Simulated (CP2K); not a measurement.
## Near-edge X-ray absorption of vinylketene by TDDFT

Where do the core excitations of vinylketene lie (O K edge), and which settings decide that?

Calculated with CP2K 2026.2; linear-response TDDFT with core-valence separation, all-electron GAPW.

### 1. Starting point

Bond lengths: C1–C2 1.338 Å, C2–C3 1.442 Å, C3–C4 1.300 Å, C4–O5 1.176 Å, C1–H6 1.086 Å, C1–H7 1.086 Å, C2–H8 1.090 Å, C3–H9 1.083 Å. Angles: C1–C2–C3 123.2°, C1–C2–H8 119.2°, C3–C2–H8 117.7°, C2–C1–H6 122.5°, C2–C1–H7 120.4°, H6–C1–H7 117.1°, C2–C3–C4 122.1°, C2–C3–H9 119.3°, C4–C3–H9 118.6°, C3–C4–O5 179.9°.

### 2. Geometry

The start structure is a rough guess, built from the bonding pattern.

Input file run.inp:

```
&GLOBAL
  PROJECT mol
  RUN_TYPE GEO_OPT
  PRINT_LEVEL LOW
  PREFERRED_DIAG_LIBRARY SCALAPACK
&END GLOBAL
&MOTION
  &GEO_OPT
    OPTIMIZER BFGS
    MAX_ITER 60
    MAX_FORCE 6.0E-4
    MAX_DR 6.0E-3
    RMS_DR 3.0E-3
  &END GEO_OPT
&END MOTION
&FORCE_EVAL
  &DFT
    BASIS_SET_FILE_NAME BASIS_MOLOPT_UZH
    POTENTIAL_FILE_NAME POTENTIAL_UZH
    CHARGE 0
    &MGRID
      CUTOFF 320
      REL_CUTOFF 40
    &END MGRID
    &SCF
      EPS_SCF 1.0E-6
      MAX_SCF 60
    &END SCF
    &XC
      &XC_FUNCTIONAL PBE
      &END XC_FUNCTIONAL
    &END XC
  &END DFT
  &SUBSYS
    &CELL
      ABC 13 13 13
      PERIODIC XYZ
    &END CELL
    &TOPOLOGY
      &CENTER_COORDINATES
      &END CENTER_COORDINATES
    &END TOPOLOGY
    &COORD
      C    -1.501100    0.432600   -0.457500
      C    -0.416400    0.234200    0.301000
      C     0.802500   -0.350500   -0.202100
      C     1.843800   -0.533500    0.554000
      O     2.786700   -0.699900    1.236000
      H    -1.535200    0.164600   -1.509100
      H    -2.396200    0.877100   -0.031300
      H    -0.442600    0.524100    1.351200
      H     0.858500   -0.648800   -1.242200
    &END COORD
    &KIND C
      BASIS_SET TZV2P-MOLOPT-PBE-GTH-q4
      POTENTIAL GTH-PBE-q4
    &END KIND
    &KIND O
      BASIS_SET TZV2P-MOLOPT-PBE-GTH-q6
      POTENTIAL GTH-PBE-q6
    &END KIND
    &KIND H
      BASIS_SET TZV2P-MOLOPT-PBE-GTH-q1
      POTENTIAL GTH-PBE-q1
    &END KIND
  &END SUBSYS
&END FORCE_EVAL
```

Started as:

```console
$ OMP_NUM_THREADS=2 cp2k.psmp -i run.inp -o run.out
```

Numbers of over 12 decimals in the logs are rounded to 6 here.

Log:

```text
 [... set-up and first SCF ...]
    16 DIIS/Diag.  0.65E-06    1.4     0.00000093       -41.0928011122 -1.70E-12
  *** SCF run converged in    16 steps ***
  Electronic density on regular grids:        -26.0000000131       -0.0000000131
  Core density on regular grids:               25.9999999983       -0.0000000017
  Total charge density on r-space grids:       -0.0000000148
  Total charge density g-space grids:          -0.0000000148
  Overlap energy of the core charge distribution:               5.30905e-06
[...]
Total charge density on r-space grids:        0.0000000553
  Total charge density g-space grids:           0.0000000553
  Overlap energy of the core charge distribution:               4.15971e-06
  Self energy of the core charge distribution:               -100.493747
  Core Hamiltonian energy:                                     30.310823
  Hartree energy:                                              40.862277
  Exchange-correlation energy:                                -11.773921
  Total energy:                                               -41.094564
 ENERGY| Total FORCE_EVAL ( QS ) energy [hartree]            -41.094564
```

Run time: 3.4 min. Hardware: 2 threads of Arm Neoverse V1, shared host; peak memory 1.1 GiB.

The optimisation converged. Bond lengths (Å): C1–C2 1.346, C2–C3 1.456, C3–C4 1.327, C4–O5 1.176, C–H 1.088 to 1.092.

### 3. O K edge, PBEh(45%), aug-cc-pVDZ

One atom of each bonding pattern is excited: O5 (bonded to C).

Input file run.inp:

```
&GLOBAL
  PROJECT mol
  RUN_TYPE ENERGY
  PRINT_LEVEL LOW
  PREFERRED_DIAG_LIBRARY SCALAPACK
&END GLOBAL
&FORCE_EVAL
  &DFT
    BASIS_SET_FILE_NAME EMSL_BASIS_SETS
    POTENTIAL_FILE_NAME POTENTIAL
    AUTO_BASIS RI_XAS MEDIUM
    CHARGE 0
    &MGRID
      CUTOFF 300
      REL_CUTOFF 50
      NGRIDS 5
    &END MGRID
    &QS
      METHOD GAPW
    &END QS
    &POISSON
      PERIODIC NONE
      PSOLVER WAVELET
    &END POISSON
    &SCF
      SCF_GUESS ATOMIC
      EPS_SCF 1.0E-07
      MAX_SCF 60
    &END SCF
    &XC
      &XC_FUNCTIONAL
        &HYB_GGA_XC_PBEH
          _BETA 0.45
        &END HYB_GGA_XC_PBEH
      &END XC_FUNCTIONAL
      &HF
        FRACTION 0.45
        &MEMORY
          MAX_MEMORY 4800
        &END MEMORY
      &END HF
    &END XC
    &XAS_TDP
      &DONOR_STATES
        DEFINE_EXCITED BY_INDEX
        ATOM_LIST 5
        STATE_TYPES 1s
        N_SEARCH 5
        LOCALIZE
      &END DONOR_STATES
      TAMM_DANCOFF T
      N_EXCITED 30
      GRID O 150 200
      &KERNEL
        RI_REGION 3
        &XC_FUNCTIONAL
          &HYB_GGA_XC_PBEH
            _BETA 0.45
          &END HYB_GGA_XC_PBEH
        &END XC_FUNCTIONAL
        &EXACT_EXCHANGE
          FRACTION 0.45
        &END EXACT_EXCHANGE
      &END KERNEL
    &END XAS_TDP
    &LOCALIZE
    &END LOCALIZE
  &END DFT
  &SUBSYS
    &CELL
      ABC 14 14 14
      PERIODIC NONE
    &END CELL
    &TOPOLOGY
      &CENTER_COORDINATES
      &END CENTER_COORDINATES
    &END TOPOLOGY
    &COORD
      C    -1.528381    0.444903   -0.470509
      C    -0.433969    0.241210    0.285458
      C     0.807439   -0.349869   -0.193651
      C     1.868905   -0.546014    0.577994
      O     2.808459   -0.721712    1.262964
      H    -1.559664    0.173379   -1.526231
      H    -2.422987    0.890417   -0.040248
      H    -0.454224    0.530342    1.338267
      H     0.914423   -0.662655   -1.234044
    &END COORD
    &KIND C
      BASIS_SET aug-cc-pVDZ
      POTENTIAL ALL
    &END KIND
    &KIND O
      BASIS_SET aug-cc-pVDZ
      POTENTIAL ALL
    &END KIND
    &KIND H
      BASIS_SET aug-cc-pVDZ
      POTENTIAL ALL
    &END KIND
  &END SUBSYS
&END FORCE_EVAL
```

Log:

```text
[banner, memory and clock lines left out]
 [... set-up lines ...]
 [... banner ...]
 TOTAL NUMBERS AND MAXIMUM NUMBERS
  Total number of            - Atomic kinds:                                   3
                             - Atoms:                                          9
                             - Shell sets:                                    60
                             - Shells:                                        65
                             - Primitive Cartesian functions:                113
                             - Cartesian basis functions:                    161
                             - Spherical basis functions:                    151
  Maximum angular momentum of the orbital basis functions:                     2
 SCF PARAMETERS         Density guess:                                    ATOMIC
                        max_scf:                                              60
                        max_scf_history:                                       0
                        max_diis:                                              4
                        eps_scf:                                        1.00E-07
                        eps_scf_history:                                0.00E+00
                        eps_diis:                                       1.00E-01
                        eps_eigval:                                     1.00E-05
                        level_shift [a.u.]:                             0.000000
                        Mixing method:                           DIRECT_P_MIXING
                        No outer SCF
 Extrapolation method: initial_guess
 Number of electrons:                                                         36
 Number of occupied orbitals:                                                 18
 Number of molecular orbitals:                                                18
 Number of orbital functions:                                                151
 Number of independent orbital functions:                                    151
 SCF WAVEFUNCTION OPTIMIZATION
  Step     Update method      Time    Convergence         Total energy    Change
     1 P_Mix/Diag. 0.40E+00    9.8     0.94178492      -230.9466966685 -2.31E+02
     2 P_Mix/Diag. 0.40E+00    3.1     0.64983590      -230.3115614679  6.35E-01
     3 P_Mix/Diag. 0.40E+00    3.2     0.40757058      -230.0327552708  2.79E-01
     4 P_Mix/Diag. 0.40E+00    3.1     0.26602913      -229.9043113926  1.28E-01
     5 P_Mix/Diag. 0.40E+00    3.1     0.17285395      -229.8417083832  6.26E-02
     6 P_Mix/Diag. 0.40E+00    3.1     0.11275507      -229.8095244021  3.22E-02
     7 P_Mix/Diag. 0.40E+00    3.1     0.07353775      -229.7922213990  1.73E-02
     8 DIIS/Diag.  0.16E-02    3.2     0.05520989      -229.7825938903  9.63E-03
     9 DIIS/Diag.  0.41E-03    3.2     0.00238622      -229.7693189783  1.33E-02
    10 DIIS/Diag.  0.79E-03    3.2     0.00384482      -229.7693161204  2.86E-06
    11 DIIS/Diag.  0.11E-03    3.2     0.00055683      -229.7693198241 -3.70E-06
    12 DIIS/Diag.  0.66E-04    3.2     0.00005690      -229.7693198687 -4.45E-08
    13 DIIS/Diag.  0.24E-04    3.2     0.00001695      -229.7693198704 -1.72E-09
    14 DIIS/Diag.  0.64E-05    3.2     0.00000584      -229.7693198706 -2.45E-10
    15 DIIS/Diag.  0.16E-05    3.2     0.00000198      -229.7693198706 -2.08E-11
    16 DIIS/Diag.  0.75E-06    3.2     0.00000113      -229.7693198707 -3.92E-12
    17 DIIS/Diag.  0.43E-06    3.2     0.00000030      -229.7693198707 -9.09E-13
    18 DIIS/Diag.  0.24E-06    3.2     0.00000011      -229.7693198707  3.69E-13
    19 DIIS/Diag.  0.11E-06    3.2     0.00000013      -229.7693198707 -8.53E-14
    20 DIIS/Diag.  0.43E-07    3.2     0.00000001      -229.7693198707 -1.99E-13
  *** SCF run converged in    20 steps ***
  Electronic density on regular grids:        -26.7040321146        9.2959678854
  Core density on regular grids:               36.0000000000       -0.0000000000
  Hard and soft densities (Lebedev):         -191.4238372849     -182.1278688680
  Total Rho_soft + Rho1_hard - Rho1_soft      -36.0000005315
  Total charge density (r-space):              -0.0000005315
  Total Rho_soft + Rho0_soft (g-space):        -0.0000005929
  Overlap energy of the core charge distribution:               1.71506e-05
  Self energy of the core charge distribution:               -195.003003
  Core Hamiltonian energy:                                    -34.163541
  Hartree energy:                                              71.175863
  Exchange-correlation energy:                                 -7.212416
  Hartree-Fock Exchange energy:                               -13.617525
  GAPW| Exc from hard and soft atomic rho1:                   -10.576892
  GAPW| local Eh = 1 center integrals:                        -40.371823
  Total energy:                                              -229.769320
  !===========================================================================!
  !                              XAS TDP                                      !
  !    Starting TDDFPT driven X-rays absorption spectroscopy calculations     !
  !===========================================================================!
  # Create and initialize the XAS_TDP environment
 LOCALIZE| The spread relative to a set of orbitals is computed
 LOCALIZE| Orbitals to be localized: Those with index between          1 and        5
 LOCALIZE| Spread defined by the Berry phase operator
 LOCALIZE| Optimal unitary transformation generated by Jacobi algorithm
  XAS_TDP| Reference calculation: Restricted Closed-Shell Kohn-Sham
  XAS_TDP| Tamm-Dancoff Approximation (TDA): On
  XAS_TDP| Transition Dipole Representation: VELOCITY
  XAS_TDP| EPS_PGF_XAS: 1.0E-05 (= EPS_PGF_ORB)
  XAS_TDP| EPS_FILTER: 1.0E-10
  XAS_TDP| Radial Grid(s) Info: Kind,  na,  nr
                                   O, 150, 200
  XAS_TDP| RI Region's Radius:  3.00 Ang
  XAS_TDP| XC Kernel Functional(s) used for the kernel:
 [... set-up lines ...]
  XAS_TDP| Exact Exchange Kernel: Yes
  EXACT_EXCHANGE| Scale: 0.450
  EXACT_EXCHANGE| Potential : Coulomb
  EXACT_EXCHANGE| EPS_SCREENING: 1.0E-08
  XAS_TDP| Overlap matrix occupation:  1.00
  # Localizing core orbitals for better identification
    Spread Functional     sum_in -w_i ln(|z_in|^2)    sum_in w_i(1-|z_in|^2)
                          sum_in w_i(1-|z_in|^2)/n
    Initial Spread (Berry) :                 0.6050977263        0.6042225974
                                             0.1208445195
    Localization by iterative Jacobi rotation
    Localization  for spin   1 converged in      2 iterations
    Spread Functional     sum_in -w_i ln(|z_in|^2)    sum_in w_i(1-|z_in|^2)
                          sum_in w_i(1-|z_in|^2)/n
    Total Spread (Berry) :                   0.4472850684        0.4468939505
                                             0.0893787901
  # Diagonalize localized MOs wrt the KS matrix in the subspace of each excited
    atom for better donor state identification.
  # Assign the relevant subset of the    5  lowest energy MOs to excited atoms
                    Associated    Associated        Distance to   MO spread (Ang^2)
  Spin  MO index    atom index     atom kind    MO center (Ang)   -w_i ln(|z_ij|^2)
     1         1             5             O          1.483E-04           1.498E-02
  # Integrating the xc kernel on the atomic grids ...
      Excited atom, natoms in RI_REGION:
                 5                    3
  # Computing the RI 3-center Coulomb integrals ...
  # Computing the RI 3-center Exchange integrals for batch    1(/   1) of 1 atoms of kind: O
  # Start of calculations for donor state of type 1s for atom   5 of kind O
    The following localized MO(s) have been associated with the donor state(s)
    based on the overlap with the components of a minimal STO basis:
                                             Spin   MO index     overlap(sum)
                                                1          1          0.99655
    The next best overlap for spin 1 is 0.00000 for MO with index    1
    Mulliken population analysis retricted to the associated MO(s) yields:
                                                  Spin  MO index     charge
                                                     1         1      0.997
    Calculations done:
    First singlet XAS excitation energy (eV):                528.225228
  !===========================================================================!
  !     End of TDDFPT driven X-rays absorption spectroscopy calculations      !
  !===========================================================================!
 ENERGY| Total FORCE_EVAL ( QS ) energy [hartree]           -229.769320
```

The job ended after 76 s (2 threads; peak memory 1.8 GiB).

151 basis functions. The leading line of an atom is its first one with 35 % of the strongest within 2.5 eV of its lowest line over the strength cut. The first lines with a strength over 0.0015, states within 0.01 eV together:

```csv
atom,energy (eV),states,"strength, one atom"
O5 (bonded to C),528.23,1,0.0425
,531.53,1,0.0246
,533.04,1,0.0021
,534.91,1,0.0031
,535.19,1,0.0051
,535.54,1,0.0078
,536.40,1,0.0016
```

On this uncorrected scale the thresholds (GW2X ionisation energy less its shift, from the run below) lie at O5 535.2 eV; lines above them are discretised continuum.

Broadened with Gaussians of full width 0.5 eV, alike atoms added (oscillator strength per eV; rows of zeros left out):

```csv
E (eV),sum
527.75,0.007
528.00,0.046
528.25,0.079
528.50,0.035
528.75,0.004
531.00,0.002
531.25,0.019
531.50,0.045
531.75,0.027
532.00,0.004
532.75,0.002
533.00,0.004
533.25,0.002
534.25,0.001
534.50,0.002
534.75,0.006
535.00,0.013
535.25,0.017
535.50,0.019
535.75,0.009
536.00,0.002
536.25,0.004
536.50,0.005
536.75,0.003
537.00,0.001
537.25,0.001
537.50,0.003
537.75,0.013
538.00,0.019
538.25,0.010
538.50,0.005
538.75,0.015
539.00,0.030
539.25,0.021
539.50,0.007
539.75,0.007
540.00,0.009
540.25,0.004
540.50,0.002
540.75,0.001
```

### 4. GW2X correction, O K edge

Changed: GW2X switched on. The orbitals of the earlier run with this functional and basis are copied in, so most of the SCF is skipped.

run.inp: that of step 3 with these lines changed.

```diff
@@ -25,3 +25,3 @@
     &SCF
-      SCF_GUESS ATOMIC
+      SCF_GUESS RESTART
       EPS_SCF 1.0E-07
@@ -64,2 +64,4 @@
       &END KERNEL
+      &GW2X
+      &END GW2X
     &END XAS_TDP
```

Log:

```text
 [... SCF ...]
 Total energy:                                              -229.769320
 [...]
  # Start of calculations for donor state of type 1s for atom   5 of kind O
    The following localized MO(s) have been associated with the donor state(s)
    based on the overlap with the components of a minimal STO basis:
                                             Spin   MO index     overlap(sum)
                                                1          1          0.99655
    The next best overlap for spin 1 is 0.00000 for MO with index    1
    Mulliken population analysis retricted to the associated MO(s) yields:
                                                  Spin  MO index     charge
                                                     1         1      0.997
    - GW2X correction for donor MO with spin  1 and MO index    1:
                             iteration                convergence (eV)
                                     1                       15.922717
                                     2                        5.701994
                                     3                        0.221325
                                     4                        0.000256
      Final GW2X shift for this donor MO (eV):   4.680625
    Calculations done:
    First singlet XAS excitation energy (eV):                532.905852
    Ionization potentials for XPS (GW2X):                    539.893246
  !===========================================================================!
  !     End of TDDFPT driven X-rays absorption spectroscopy calculations      !
  !===========================================================================!
 ENERGY| Total FORCE_EVAL ( QS ) energy [hartree]           -228.623654
```

Elapsed: 18 s, on 2 threads; peak memory 1.7 GiB.

The closing ENERGY line (-228.624 Ha) differs from the SCF total energy (-229.769 Ha); it is printed after the GW2X step and isn't used here.

Against PBEh(45%) in aug-cc-pVDZ, the leading line moves by +4.68 eV, to 532.91 eV.

```csv
atom,GW2X shift (eV),core ionisation energy (eV),leading line (eV),term value (eV)
O5,4.68,539.89,532.91,6.98
```

### 5. Another functional, O K edge

Changed: functional from PBEh(45%) to BHandHLYP.

run.inp: that of step 3 with these lines changed.

```diff
@@ -31,8 +31,7 @@
       &XC_FUNCTIONAL
-        &HYB_GGA_XC_PBEH
-          _BETA 0.45
-        &END HYB_GGA_XC_PBEH
+        &HYB_GGA_XC_BHANDHLYP
+        &END HYB_GGA_XC_BHANDHLYP
       &END XC_FUNCTIONAL
       &HF
-        FRACTION 0.45
+        FRACTION 0.5
         &MEMORY
@@ -56,8 +55,7 @@
         &XC_FUNCTIONAL
-          &HYB_GGA_XC_PBEH
-            _BETA 0.45
-          &END HYB_GGA_XC_PBEH
+          &HYB_GGA_XC_BHANDHLYP
+          &END HYB_GGA_XC_BHANDHLYP
         &END XC_FUNCTIONAL
         &EXACT_EXCHANGE
-          FRACTION 0.45
+          FRACTION 0.5
         &END EXACT_EXCHANGE
```

Log:

```text
 [... SCF ...]
 Total energy:                                              -229.888974
 [...]
  # Start of calculations for donor state of type 1s for atom   5 of kind O
    The following localized MO(s) have been associated with the donor state(s)
    based on the overlap with the components of a minimal STO basis:
                                             Spin   MO index     overlap(sum)
                                                1          1          0.99658
    The next best overlap for spin 1 is 0.00000 for MO with index    1
    Mulliken population analysis retricted to the associated MO(s) yields:
                                                  Spin  MO index     charge
                                                     1         1      0.997
    Calculations done:
    First singlet XAS excitation energy (eV):                530.512524
  !===========================================================================!
  !     End of TDDFPT driven X-rays absorption spectroscopy calculations      !
  !===========================================================================!
 ENERGY| Total FORCE_EVAL ( QS ) energy [hartree]           -229.888974
```

It took 75 s on 2 threads; peak memory 1.8 GiB.

Against PBEh(45%) in aug-cc-pVDZ, the leading line moves by +2.28 eV, to 530.51 eV. The next line of O5 over the strength cut lies 3.74 eV higher, against 3.30.

(Continued in part 2 of 2.)

[Banner, clock and machine lines of the logs are left out without a mark of their own.]

[Logs are printed without paths, hosts, clocks, repeated set-up lines and the standing remarks that a program may print on its own settings, such as how far it seeks lower states.]

[Hosts, paths, dates, database ids (printed as entryN), source tags and the programs' standing remarks are cut or masked in the printed files.]
